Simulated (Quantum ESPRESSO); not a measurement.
# Al5In3As8 (In on 38 % of the Al sites, one arrangement): unfolded bands, part 3 of 5

Aim: the bands of Al5In3As8 (In on 38 % of the Al sites, one arrangement) unfolded onto the small cell's zone, to see what the second element does to them. Spin–orbit coupling is left out of the bands unless a step names it.

Quantum ESPRESSO 7.5; DFT, LDA, plane waves, ultrasoft GBRV pseudopotentials, scalar-relativistic.

So far, gap on the k-mesh (eV): step 2 (relaxing the atoms) 0.768; step 3 (self-consistent run) 0.768.

The structure was built from a prototype and need not be the compound's stable phase.

## 4. Projected DOS and spectra

projwfc.x splits the states by atom and shell, which the spectra need, since each shell has its own cross section.

projwfc.in

```
&projwfc
  prefix = 'pes'
  outdir = './tmp'
  filpdos = 'pes'
  ngauss = 0
  degauss = 0.00735
  DeltaE = 0.05
  Emin = -24.16
  Emax = 17.84
/
```

Command:

```sh
$ OMP_NUM_THREADS=1 mpirun -n 8 projwfc.x -in projwfc.in > projwfc.out
```

The log of the run:

```text
[banner, memory and clock lines left out]
Program PROJWFC v.7.5 starts

          URL

     ./tmp/pes.save/

     IMPORTANT: XC functional enforced from input :
     Exchange-correlation= PZ
                           (   1   1   0   0   0   0   0)
     Any further DFT definition will be discarded
     Please, verify this is what you really want

     Gaussian broadening (read from input): ngauss,degauss=   0    0.007350

     Calling projwave ....
     one sub-group per band group will be used

     linear algebra parallelized on   4 procs

  Problem Sizes
  natomwfc =           79
  nx       =           40
  nbnd     =           67
  nkstot   =           13
  npwx     =         1431
  nkb      =          243

     Atomic states used for projection
     (read from pseudopotential files):

     state #   1: atom   1 (Al ), wfc  1 (l=0 m= 1)
     state #   2: atom   1 (Al ), wfc  2 (l=1 m= 1)
     state #   3: atom   1 (Al ), wfc  2 (l=1 m= 2)
     state #   4: atom   1 (Al ), wfc  2 (l=1 m= 3)
     state #   5: atom   2 (Al ), wfc  1 (l=0 m= 1)
     state #   6: atom   2 (Al ), wfc  2 (l=1 m= 1)
     state #   7: atom   2 (Al ), wfc  2 (l=1 m= 2)
     state #   8: atom   2 (Al ), wfc  2 (l=1 m= 3)
     state #   9: atom   3 (Al ), wfc  1 (l=0 m= 1)
     state #  10: atom   3 (Al ), wfc  2 (l=1 m= 1)
     state #  11: atom   3 (Al ), wfc  2 (l=1 m= 2)
     state #  12: atom   3 (Al ), wfc  2 (l=1 m= 3)
     state #  13: atom   4 (Al ), wfc  1 (l=0 m= 1)
     state #  14: atom   4 (Al ), wfc  2 (l=1 m= 1)
     state #  15: atom   4 (Al ), wfc  2 (l=1 m= 2)
     state #  16: atom   4 (Al ), wfc  2 (l=1 m= 3)
     state #  17: atom   5 (In ), wfc  1 (l=2 m= 1)
     state #  18: atom   5 (In ), wfc  1 (l=2 m= 2)
     state #  19: atom   5 (In ), wfc  1 (l=2 m= 3)
     state #  20: atom   5 (In ), wfc  1 (l=2 m= 4)
     state #  21: atom   5 (In ), wfc  1 (l=2 m= 5)
     state #  22: atom   5 (In ), wfc  2 (l=0 m= 1)
     state #  23: atom   5 (In ), wfc  3 (l=1 m= 1)
     state #  24: atom   5 (In ), wfc  3 (l=1 m= 2)
     state #  25: atom   5 (In ), wfc  3 (l=1 m= 3)
     state #  26: atom   6 (Al ), wfc  1 (l=0 m= 1)
     state #  27: atom   6 (Al ), wfc  2 (l=1 m= 1)
     state #  28: atom   6 (Al ), wfc  2 (l=1 m= 2)
     state #  29: atom   6 (Al ), wfc  2 (l=1 m= 3)
     state #  30: atom   7 (In ), wfc  1 (l=2 m= 1)
     state #  31: atom   7 (In ), wfc  1 (l=2 m= 2)
     state #  32: atom   7 (In ), wfc  1 (l=2 m= 3)
     state #  33: atom   7 (In ), wfc  1 (l=2 m= 4)
     state #  34: atom   7 (In ), wfc  1 (l=2 m= 5)
     state #  35: atom   7 (In ), wfc  2 (l=0 m= 1)
     state #  36: atom   7 (In ), wfc  3 (l=1 m= 1)
[...]
state #  40: atom   8 (In ), wfc  1 (l=2 m= 2)
     state #  41: atom   8 (In ), wfc  1 (l=2 m= 3)
     state #  42: atom   8 (In ), wfc  1 (l=2 m= 4)
     state #  43: atom   8 (In ), wfc  1 (l=2 m= 5)
     state #  44: atom   8 (In ), wfc  2 (l=0 m= 1)
     state #  45: atom   8 (In ), wfc  3 (l=1 m= 1)
     state #  46: atom   8 (In ), wfc  3 (l=1 m= 2)
     state #  47: atom   8 (In ), wfc  3 (l=1 m= 3)
     state #  48: atom   9 (As ), wfc  1 (l=0 m= 1)
     state #  49: atom   9 (As ), wfc  2 (l=1 m= 1)
     state #  50: atom   9 (As ), wfc  2 (l=1 m= 2)
     state #  51: atom   9 (As ), wfc  2 (l=1 m= 3)
     state #  52: atom  10 (As ), wfc  1 (l=0 m= 1)
     state #  53: atom  10 (As ), wfc  2 (l=1 m= 1)
     state #  54: atom  10 (As ), wfc  2 (l=1 m= 2)
     state #  55: atom  10 (As ), wfc  2 (l=1 m= 3)
     state #  56: atom  11 (As ), wfc  1 (l=0 m= 1)
     state #  57: atom  11 (As ), wfc  2 (l=1 m= 1)
     state #  58: atom  11 (As ), wfc  2 (l=1 m= 2)
     state #  59: atom  11 (As ), wfc  2 (l=1 m= 3)
     state #  60: atom  12 (As ), wfc  1 (l=0 m= 1)
     state #  61: atom  12 (As ), wfc  2 (l=1 m= 1)
     state #  62: atom  12 (As ), wfc  2 (l=1 m= 2)
     state #  63: atom  12 (As ), wfc  2 (l=1 m= 3)
[...]
state #  72: atom  15 (As ), wfc  1 (l=0 m= 1)
     state #  73: atom  15 (As ), wfc  2 (l=1 m= 1)
     state #  74: atom  15 (As ), wfc  2 (l=1 m= 2)
     state #  75: atom  15 (As ), wfc  2 (l=1 m= 3)
     state #  76: atom  16 (As ), wfc  1 (l=0 m= 1)
     state #  77: atom  16 (As ), wfc  2 (l=1 m= 1)
     state #  78: atom  16 (As ), wfc  2 (l=1 m= 2)
     state #  79: atom  16 (As ), wfc  2 (l=1 m= 3)

 k =   0.0000000000  0.0000000000  0.0000000000
==== e(   1) =    -8.85840 eV ====
     psi = 0.145*[#  21]+0.145*[#  32]+0.145*[#  40]+0.083*[#  18]+0.083*[#  19]
          +0.083*[#  31]+0.083*[#  34]+0.083*[#  41]+0.083*[#  43]+0.046*[#  72]
          +0.003*[#  64]+0.003*[#  68]+0.003*[#  76]
    |psi|^2 = 0.999
==== e(   2) =    -8.77481 eV ====
     psi = 0.137*[#  18]+0.137*[#  19]+0.137*[#  31]+0.137*[#  34]+0.137*[#  41]
          +0.137*[#  43]+0.043*[#  21]+0.043*[#  32]+0.043*[#  40]+0.011*[#  64]
          +0.011*[#  68]+0.011*[#  76]+0.002*[#  67]+0.002*[#  70]+0.002*[#  77]

    |psi|^2 = 0.999
==== e(   3) =    -8.77481 eV ====
     psi = 0.137*[#  18]+0.137*[#  19]+0.137*[#  31]+0.137*[#  34]+0.137*[#  41]
          +0.137*[#  43]+0.043*[#  21]+0.043*[#  32]+0.043*[#  40]+0.011*[#  64]
          +0.011*[#  68]+0.011*[#  76]+0.002*[#  67]+0.002*[#  70]+0.002*[#  77]

    |psi|^2 = 0.999
==== e(   4) =    -8.74052 eV ====
     psi = 0.169*[#  21]+0.169*[#  32]+0.169*[#  40]+0.075*[#  18]+0.075*[#  19]
          +0.075*[#  31]+0.075*[#  34]+0.075*[#  41]+0.075*[#  43]+0.005*[#  48]
          +0.005*[#  56]+0.005*[#  60]+0.004*[#  64]+0.004*[#  68]+0.004*[#  76]

    |psi|^2 = 0.999
==== e(   5) =    -8.66737 eV ====
     psi = 0.126*[#  18]+0.126*[#  19]+0.126*[#  31]+0.126*[#  34]+0.126*[#  41]
          +0.126*[#  43]+0.063*[#  21]+0.063*[#  32]+0.063*[#  40]+0.007*[#  20]
          +0.006*[#  30]+0.006*[#  39]+0.005*[#  48]+0.005*[#  56]+0.005*[#  60]
          +0.004*[#  33]+0.004*[#  42]+0.003*[#  17]
    |psi|^2 = 0.999
==== e(   6) =    -8.66737 eV ====
     psi = 0.126*[#  18]+0.126*[#  19]+0.126*[#  31]+0.126*[#  34]+0.126*[#  41]
          +0.126*[#  43]+0.063*[#  21]+0.063*[#  32]+0.063*[#  40]+0.007*[#  20]
          +0.006*[#  30]+0.006*[#  39]+0.005*[#  48]+0.005*[#  56]+0.005*[#  60]
          +0.004*[#  33]+0.004*[#  42]+0.003*[#  17]
    |psi|^2 = 0.999
==== e(   7) =    -8.65740 eV ====
     psi = 0.219*[#  21]+0.219*[#  32]+0.219*[#  40]+0.052*[#  18]+0.052*[#  19]
          +0.052*[#  31]+0.052*[#  34]+0.052*[#  41]+0.052*[#  43]+0.006*[#  20]
          +0.004*[#  30]+0.004*[#  39]+0.002*[#  73]+0.002*[#  74]+0.002*[#  75]
          +0.002*[#  33]+0.002*[#  42]
    |psi|^2 = 0.999
==== e(   8) =    -8.65740 eV ====
[...]
+0.007*[#  43]+0.004*[#  17]
    |psi|^2 = 0.999
==== e(  13) =    -8.54805 eV ====
     psi = 0.325*[#  17]+0.245*[#  33]+0.245*[#  42]+0.085*[#  30]+0.085*[#  39]
[...]
+0.001*[#  41]+0.001*[#  43]
    |psi|^2 = 0.999
==== e(  14) =    -8.54805 eV ====
     psi = 0.325*[#  17]+0.245*[#  33]+0.245*[#  42]+0.085*[#  30]+0.085*[#  39]
[...]
+0.001*[#  41]+0.001*[#  43]
    |psi|^2 = 0.999
==== e(  15) =    -8.52483 eV ====
     psi = 0.303*[#  20]+0.227*[#  30]+0.227*[#  39]+0.076*[#  33]+0.076*[#  42]
[...]
+0.015*[#  43]
    |psi|^2 = 1.000
==== e(  16) =    -6.58717 eV ====
     psi = 0.084*[#  72]+0.081*[#  64]+0.081*[#  68]+0.081*[#  76]+0.076*[#  48]
[...]
+0.038*[#  44]
    |psi|^2 = 0.997
[...]
+0.002*[#  63]+0.002*[#  67]+0.002*[#  70]+0.002*[#  77]
[...]
+0.004*[#  43]
[...]
+0.004*[#  43]
[...]
+0.001*[#  38]+0.001*[#  44]+0.001*[#  45]+0.001*[#  46]
[...]
+0.004*[#  43]+0.003*[#  21]+0.003*[#  32]+0.003*[#  40]
[...]
+0.004*[#  43]+0.003*[#  21]+0.003*[#  32]+0.003*[#  40]
[...]
+0.001*[#  13]+0.002*[#  22]+0.002*[#  35]+0.002*[#  44]
[...]
+0.001*[#  64]+0.001*[#  68]+0.001*[#  76]
[...]
+0.001*[#  64]+0.001*[#  68]+0.001*[#  76]
[...]
+0.006*[#  46]+0.005*[#  72]
[...]
+0.004*[#  72]+0.002*[#  64]+0.002*[#  68]+0.002*[#  76]
[...]
+0.008*[#  75]
[...]
+0.008*[#  75]
[...]
+0.027*[#  12]+0.020*[#   4]+0.020*[#   7]+0.020*[#  14]
[...]
+0.019*[#  36]+0.019*[#  38]+0.019*[#  45]+0.019*[#  46]
[...]
+0.006*[#  62]+0.002*[#  10]+0.002*[#  11]+0.002*[#  12]
[...]
+0.006*[#  62]+0.002*[#  10]+0.002*[#  11]+0.002*[#  12]
[...]
+0.001*[#  58]+0.001*[#  63]
[...]
+0.010*[#   6]+0.010*[#   8]+0.010*[#  15]+0.010*[#  16]
[...]
+0.001*[#   1]+0.001*[#   5]+0.001*[#  13]
[...]
+0.001*[#  58]+0.001*[#  63]
[...]
+0.003*[#  68]+0.003*[#  76]+0.001*[#  72]
[...]
+0.002*[#  49]+0.002*[#  58]+0.002*[#  63]
[...]
+0.002*[#  49]+0.002*[#  58]+0.002*[#  63]
[...]
+0.001*[#  57]+0.001*[#  59]+0.001*[#  61]+0.001*[#  62]
[...]
+0.001*[#  57]+0.001*[#  59]+0.001*[#  61]+0.001*[#  62]
[...]
+0.002*[#  48]+0.002*[#  56]+0.002*[#  60]
[...]
+0.002*[#  36]+0.002*[#  38]+0.002*[#  45]+0.002*[#  46]
[...]
+0.002*[#  36]+0.002*[#  38]+0.002*[#  45]+0.002*[#  46]
[...]
+0.001*[#  27]+0.001*[#  28]+0.001*[#  29]
[...]
+0.004*[#  63]+0.002*[#  67]+0.002*[#  70]+0.002*[#  77]
[...]
+0.001*[#  77]
[...]
k =   0.1767766953  0.1767766953 -0.1767766953
[...]
+0.003*[#  64]+0.003*[#  68]+0.003*[#  76]
[...]
+0.002*[#  33]+0.002*[#  42]+0.001*[#  17]
[...]
+0.003*[#  33]+0.003*[#  42]+0.002*[#  17]
[...]
+0.001*[#  33]+0.001*[#  42]
[...]
+0.004*[#  41]+0.004*[#  43]
[...]
+0.005*[#  43]+0.003*[#  17]
[...]
+0.007*[#  20]
[...]
+0.001*[#  41]+0.001*[#  43]
[...]
+0.011*[#  43]
[...]
+0.001*[#  37]+0.001*[#  47]
[...]
+0.002*[#  38]+0.002*[#  45]+0.002*[#  46]
[...]
+0.001*[#  52]
[...]
+0.003*[#  67]+0.003*[#  70]+0.003*[#  77]
[...]
+0.003*[#  29]
[...]
+0.002*[#  16]
[...]
+0.002*[#  44]+0.002*[#  72]
[...]
+0.001*[#  76]
[...]
+0.002*[#  48]+0.002*[#  56]+0.002*[#  60]
[...]
+0.001*[#  75]
[...]
+0.002*[#  76]+0.002*[#  72]+0.002*[#  52]
[...]
+0.002*[#  76]
[...]
+0.003*[#  67]+0.003*[#  70]+0.003*[#  77]
[...]
[... cut ...]
001*[#  11]
[...]
+0.003*[#  16]+0.003*[#  10]+0.003*[#  11]+0.003*[#  12]
[...]
+0.002*[#  76]+0.001*[#  27]+0.001*[#  28]+0.001*[#  29]
[...]
+0.002*[#   1]+0.002*[#   5]+0.002*[#  13]
[...]
+0.004*[#  29]+0.002*[#  22]+0.002*[#  35]+0.002*[#  44]
[...]
+0.004*[#   8]+0.004*[#  15]+0.004*[#  16]+0.003*[#   9]
[...]
+0.002*[#  58]+0.002*[#  63]
[...]
+0.002*[#  52]+0.002*[#  64]+0.002*[#  68]+0.002*[#  76]
[...]
+0.001*[#  13]+0.001*[#  22]+0.001*[#  35]+0.001*[#  44]
[...]
+0.002*[#  13]+0.001*[#   9]+0.001*[#  52]+0.001*[#  72]
[...]
+0.002*[#   9]+0.002*[#  72]
[...]
+0.001*[#  64]+0.001*[#  68]+0.001*[#  76]
    |psi|^2 = 0.993
==== e(  41) =     3.62474 eV ====
     psi = 0.044*[#  49]+0.044*[#  58]+0.044*[#  63]+0.041*[#  53]+0.041*[#  54]
[...]
+0.006*[#  27]+0.006*[#  28]+0.006*[#  29]
    |psi|^2 = 0.995
==== e(  42) =     3.82472 eV ====
     psi = 0.050*[#  50]+0.050*[#  51]+0.050*[#  57]+0.050*[#  59]+0.050*[#  61]
[...]
+0.001*[#  23]+0.001*[#  37]+0.001*[#  47]
    |psi|^2 = 0.994
==== e(  43) =     3.92102 eV ====
     psi = 0.049*[#  73]+0.049*[#  74]+0.049*[#  75]+0.031*[#  50]+0.031*[#  51]
[...]
+0.001*[#  52]+0.001*[#  72]
    |psi|^2 = 0.993
==== e(  44) =     4.02555 eV ====
     psi = 0.054*[#  49]+0.054*[#  58]+0.054*[#  63]+0.043*[#  67]+0.043*[#  70]
[...]
+0.001*[#  22]+0.001*[#  35]+0.001*[#  44]
    |psi|^2 = 0.992
==== e(  45) =     4.46164 eV ====
     psi = 0.041*[#  73]+0.041*[#  74]+0.041*[#  75]+0.036*[#  50]+0.036*[#  51]
[...]
+0.002*[#  76]+0.002*[#  48]+0.002*[#  56]+0.002*[#  60]
    |psi|^2 = 0.990
==== e(  46) =     4.50403 eV ====
     psi = 0.075*[#  67]+0.075*[#  70]+0.075*[#  77]+0.044*[#  65]+0.044*[#  66]
[...]
|psi|^2 = 0.991
==== e(  47) =     4.92167 eV ====
     psi = 0.079*[#  73]+0.079*[#  74]+0.079*[#  75]+0.044*[#  65]+0.044*[#  66]
[...]
+0.019*[#  62]+0.019*[#  67]+0.019*[#  70]+0.019*[#  77]+0.013*[#  24]
          +0.013*[#  25]+0.013*[#  36]+0.013*[#  38]+0.013*[#  45]+0.013*[#  46]
          +0.012*[#  53]+0.012*[#  54]+0.012*[#  55]+0.004*[#  10]+0.004*[#  11]
          +0.004*[#  12]+0.003*[#   2]+0.003*[#   3]+0.003*[#   6]+0.003*[#   8]
          +0.003*[#  15]+0.003*[#  16]+0.002*[#   4]+0.002*[#   7]+0.002*[#  14]
          +0.002*[#  27]+0.002*[#  28]+0.002*[#  29]+0.001*[#  21]+0.001*[#  32]
          +0.001*[#  40]
    |psi|^2 = 0.992
==== e(  48) =     7.56791 eV ====
     psi = 0.037*[#   2]+0.037*[#   3]+0.037*[#   6]+0.037*[#   8]+0.037*[#  15]
          +0.037*[#  16]+0.034*[#  52]+0.034*[#   1]+0.034*[#   5]+0.034*[#  13]
          +0.029*[#   4]+0.029*[#   7]+0.029*[#  14]+0.022*[#   9]+0.022*[#  10]
          +0.02
```

Elapsed: 2.6 s, on 8 MPI ranks of Intel Xeon Platinum 8559C (Emerald Rapids), shared host; 20 s of CPU time.

Numbers from this step:

| Quantity | Value |
| --- | --- |
| zero of energy | valence-band maximum |
| gap from the DOS mesh | 0.768 eV |
| share of occupied states in no projected shell | 0.0037 of the occupied states in the window |

The DOS has structure finer than the step of the table below, so its rows give means over 0.5 eV, whole bins alone (the curve runs from -14.6 to 4.31 eV). Peaks (eV: height): total -14.09: 94.8, -10.59: 16.9, -5.49: 22.4, -2.79: 17.7; As 4p -5.49: 11.3, -2.79: 10.7, -2.19: 10.9, -1.89: 9.75; As 4s -11.49: 3.15, -10.59: 10.9, -10.09: 10.4, 2.41: 1.99; Al 3p -2.79: 3.74, -2.19: 3.91, 2.41: 3.60, 4.11: 3.90; In 5p -2.79: 2.03, -1.49: 1.98, -0.99: 1.88, 4.21: 3.04.

DOS against E, zero at the valence-band maximum; means over each step; 7 of 8 lines; values in states/eV/cell:

```
E (eV)    total   As 4p    As 4s    Al 3p    In 5p    Al 3s    In 5s
 -14.0     51.1   0.279    0.449   0.0609   0.0297   0.0178  0.00640
 -13.5   0.0547  1.3e-4        0   1.0e-5   3.8e-6        0        0
 -13.0        0       0        0        0        0        0        0
 -12.5  0.00103       0   6.4e-4        0        0   2.7e-4   1.2e-4
 -12.0    0.899  0.0139    0.537   0.0498   0.0109    0.193   0.0858
 -11.5     3.25  0.0943     1.89    0.375   0.0863    0.514    0.228
 -11.0     6.62   0.192     4.01     1.04    0.238    0.684    0.303
 -10.5     12.7   0.221     8.36     2.21    0.588    0.645    0.371
 -10.0     8.49  0.0771     5.82     1.19    0.755    0.187   0.0940
  -9.5   0.0107  5.5e-5  0.00744  0.00139  0.00108   1.5e-4   4.7e-5
  -9.0        0       0        0        0        0        0        0
  -8.5        0       0        0        0        0        0        0
  -8.0        0       0        0        0        0        0        0
  -7.5        0       0        0        0        0        0        0
  -7.0        0       0        0        0        0        0        0
  -6.5        0       0        0        0        0        0        0
  -6.0     1.09   0.552   0.0142   0.0764   0.0277   0.0909    0.321
  -5.5     14.3    7.28    0.314    0.715    0.316     2.92     2.70
  -5.0     6.94    3.56    0.437    0.433    0.192     1.58    0.680
  -4.5     3.54    1.84    0.371    0.205    0.109    0.615    0.373
  -4.0     2.14    1.12    0.248    0.150   0.0672    0.368    0.160
  -3.5     6.45    3.80    0.189     1.42    0.583    0.294    0.107
  -3.0     10.2    6.12    0.304     2.00     1.10    0.432    0.194
  -2.5     10.5    6.55    0.148     2.29     1.11    0.167    0.180
  -2.0     14.1    9.24    0.165     2.75     1.37    0.268    0.166
  -1.5     11.6    7.97    0.157     1.55     1.50    0.133    0.153
  -1.0     9.84    7.24   0.0400    0.920     1.42   0.0490   0.0370
  -0.5     3.88    3.07  0.00539    0.184    0.549  0.00268  0.00194
   0.0     1.36    1.14  0.00360   0.0349    0.153   7.6e-4   5.9e-4
   0.5   0.0269  7.7e-4  0.00927   1.1e-4   6.4e-5  0.00929  0.00665
   1.0    0.215  0.0107   0.0504   0.0677  0.00971   0.0309   0.0317
   1.5     2.87   0.286    0.499    0.925    0.286    0.352    0.286
   2.0     5.99   0.972    0.762     1.88    0.499    0.772    0.537
   2.5     12.5    2.49     1.59     3.05     1.30     1.56     1.34
   3.0     12.2    3.01    0.995     2.79    0.995     1.58     1.06
   3.5     7.33    1.67    0.582     1.60     1.15    0.864    0.479
   4.0     8.63    1.61    0.322     2.92     1.84    0.239    0.165
```

Simulated valence spectra by photon energy, shown to 13 eV, since a deeper line would dwarf them at some energies; the 100 % can be that line's tail at the edge; this run's widths, added to any smearing of the DOS itself: Gaussian 0.15 eV, Lorentzian 0.2 eV plus 0.03 an eV of depth. Intensity against binding energy, zero at the valence-band maximum; values in % of the maximum within 13 eV:

```
binding energy (eV)  21.2 eV  150 eV  1253.6 eV  1486.7 eV  9251.7 eV
                 -1     1.86    1.80       1.93       2.02      0.879
                  0     15.6    11.1       11.0       11.7       5.23
                  1     85.2    61.3       56.3       60.1       28.1
                  2     99.7    82.7       67.2       71.6       34.8
                  3     67.8    62.1       49.3       52.7       27.6
                  4     20.1    23.2       19.2       20.6       12.9
                  5     43.0    52.7       42.0       45.1       29.7
                  6     16.0    19.9       17.4       18.7       13.1
                  7     2.30    4.68       5.51       5.76       3.04
                  8     1.12    4.72       6.23       6.48       3.45
                  9    0.952    9.21       11.1       11.7       7.90
                 10     4.29    73.4       69.4       76.0       74.4
                 11     3.99    68.6       64.8       70.5       65.2
                 12        -    27.9       41.9       43.2       20.6
```

Maxima picked by a test of local sharpness, so broad peaks and shoulders can be missing; peaks within 0.45 eV of a curve's cut are left out. Valence peaks, by row:

```
photon energy (eV)  binding energy (eV)  height (% of the maximum within 13 eV)  main shell  its share (%)
              21.2                10.46                                   5.814       As 4p          34.75
              21.2                5.462                                   68.24       As 4p          93.25
              21.2                2.762                                   85.18       As 4p          92.37
              21.2                2.112                                     100       As 4p          93.58
              21.2                1.912                                   99.99       As 4p          93.44
              21.2                1.062                                   87.95       As 4p          93.74
               150                14.11                                   496.6       In 4d          98.66
               150                10.46                                     100       As 4s          72.32
               150                5.462                                   82.03       As 4p          47.29
               150                2.762                                   75.58       As 4p          63.47
               150                2.112                                    83.9       As 4p             68
               150                1.112                                   63.85       As 4p          78.58
              1254                14.11                                    1181       In 4d          99.54
              1254                10.41                                   90.28       As 4s          69.22
              1254                5.462                                   65.47       As 4p          57.95
              1254                2.762                                   60.06       As 4p          78.12
              1254                1.912                                   67.48       As 4p          82.56
              1254                1.062                                   58.01       As 4p          84.74
              1487                14.11                                    1178       In 4d          99.48
              1487                10.41                                   99.11       As 4s          71.55
              1487                5.462                                   70.58       As 4p          57.36
              1487                2.762                                   64.16       As 4p          78.04
              1487                1.912                                   72.02       As 4p          82.54
              1487                1.062                                    61.9       As 4p          84.73
              9252                14.11                                     204       In 4d          96.72
              9252                10.41                                     100       As 4s          90.75
              9252                5.462                                   49.15       In 5s           41.8
              9252                2.762                                   32.95       As 4p          65.39
              9252                1.862                                    35.2       As 4p          72.57
              9252                1.062                                   28.87       As 4p           78.2
```

[end of part 3 of 5]

[Logs are printed without paths, hosts, clocks, repeated set-up lines and the standing remarks that a program may print on its own settings, such as how far it seeks lower states.]

[Hosts, paths, dates, database ids (printed as entryN), source tags and the programs' standing remarks are cut or masked in the printed files.]

[Maps of the electrostatic potential energy from the unnamed code leave out the sawtooth potential of an applied field or a dipole correction, so their vacuum need not be flat; work functions include it.]
